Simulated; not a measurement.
```cif
data_almocl3f2
_symmetry_space_group_name_H-M 'Immm'
_symmetry_Int_Tables_number 71
_cell_length_a 4.2794
_cell_length_b 7.6115
_cell_length_c 7.7073
_cell_angle_alpha 90.000
_cell_angle_beta 90.000
_cell_angle_gamma 90.000
_cell_volume 251.05
loop_
_atom_site_label
_atom_site_type_symbol
_atom_site_symmetry_multiplicity
_atom_site_Wyckoff_symbol
_atom_site_fract_x
_atom_site_fract_y
_atom_site_fract_z
_atom_site_occupancy
Mo1 Mo 2 a 0.00000 0.00000 0.00000 1
Cl1 Cl 2 d 0.50000 0.00000 0.50000 1
Cl2 Cl 4 h 0.00000 0.68375 0.50000 1
Al1 Al 2 c 0.00000 0.00000 0.50000 1
F1 F 4 i 0.00000 0.00000 0.73136 1
_calc_subject 'AlMoCl3F2, from a guessed structure to a relaxed one'
_calc_method 'DFT, PBEsol, plane-wave PAW, files of the set soft_1, scalar-relativistic, no spin, cell and ions relaxed at zero pressure; PAW set soft_1 (and 1 further level or step)'
_calc_program 'unnamed code'
_calc_settings_of_one_run 'cutoff 420 eV, 7×7×7 k-mesh, Fermi-Dirac occupations, smearing width 0.05 eV, PAW set soft 1'
_calc_cost '2 runs, 52 s in all on 4 threads of Intel Xeon Platinum 8488C (Sapphire Rapids), shared host (the runs of this entry)'
_calc_notes 'This run has no spin polarisation, although Mo can carry a moment. The runs have no spin, and magnetism wasn’t tested.'
_calc_space_group_relaxed 'Immm'
_calc_conventional_cell 'a = 4.279, b = 7.612, c = 7.707 Å; α = 90.0°, β = 90.0°, γ = 90.0°'
_calc_volume_per_atom '17.93 Å³ (guess 23.66)'
```

[Logs are printed without paths, hosts, clocks, repeated set-up lines and the standing remarks that a program may print on its own settings, such as how far it seeks lower states.]

[Hosts, paths, dates, database ids (printed as entryN), source tags and the programs' standing remarks are cut or masked in the printed files.]
